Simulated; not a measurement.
Records of electronic-structure calculations.

## Convergence of a linear-scaling basis for AlP(100) slab, H on both faces (126 atoms)

The cell holds 126 atoms: 45 Al, 45 P and 36 H. Its edges and angles: a = 11.589 Å, b = 11.589 Å, c = 24.024 Å, α = 90.0°, β = 90.0°, γ = 90.0°. It derives from AlP (zinc-blende). zinc-blende AlP (a = 5.463 A), (100) slab of 10 atomic planes, 3 x 3 surface cells, H on the broken bonds of both faces, 10 A of vacuum; displaced by a Gaussian of 0.02 A. Regions: slab, 90 atoms (45 Al and 45 P); hydrogen, 36 atoms (36 H). Vacuum lies along c.

| Property | Result |
| --- | --- |
| method | Kohn-Sham DFT, PBE, PAW (set soft_2), plane waves (and 2 further levels or steps) |
| program | unnamed code |
| settings of one run | cutoff 420 eV, 1×1×1 k-mesh, Gaussian occupations, smearing width 0.025 eV, threads 4, repeats 1×1×1 |
| cost | 8 runs, 38 min in all on 4 threads of Arm Neoverse V2, shared host (the runs of this entry) |
| notes | One k-point samples the zone, so gaps and level spacings can miss the band edges. The program’s warnings: xc potential rough in thin density. 5 levels are partly filled by over 2 % (at Γ alone), and the list of levels jumps by 0.98 eV between -1.54 and -0.56 eV: the Fermi level sits among few, sparse states, as at a band edge, among defect levels or in a metal whose levels bunch into shells on a coarse mesh. The geometry was built by rule, was displaced at random and isn’t relaxed at this level: its force components are 0.37 eV/Å r.m.s. Beside vacuum, support functions can miss their usual error bounds without a warning. Sampling is at Γ alone, for a cell whose shortest periodic width is 12 Å, which is coarse for a cell with partly filled levels. |
| free energy per atom | -466.5736 eV/atom |
| r.m.s. force component | 0.3653 eV/Å |
| wall time of the 6 DFT runs | 38 min |

Against plane waves at 420 eV, the forces differ by 1.2 meV/Å (0.33 %) with support functions medium. At 126 atoms the fastest of the runs at a preset level, support functions low, takes roughly 3.6 times the time of plane waves (whose run also made extra analyses, so the like-for-like ratio is larger), in 48 SCF cycles against 37.

[Hosts, paths, dates, database ids (printed as entryN), source tags and the programs' standing remarks are cut or masked in the printed files.]
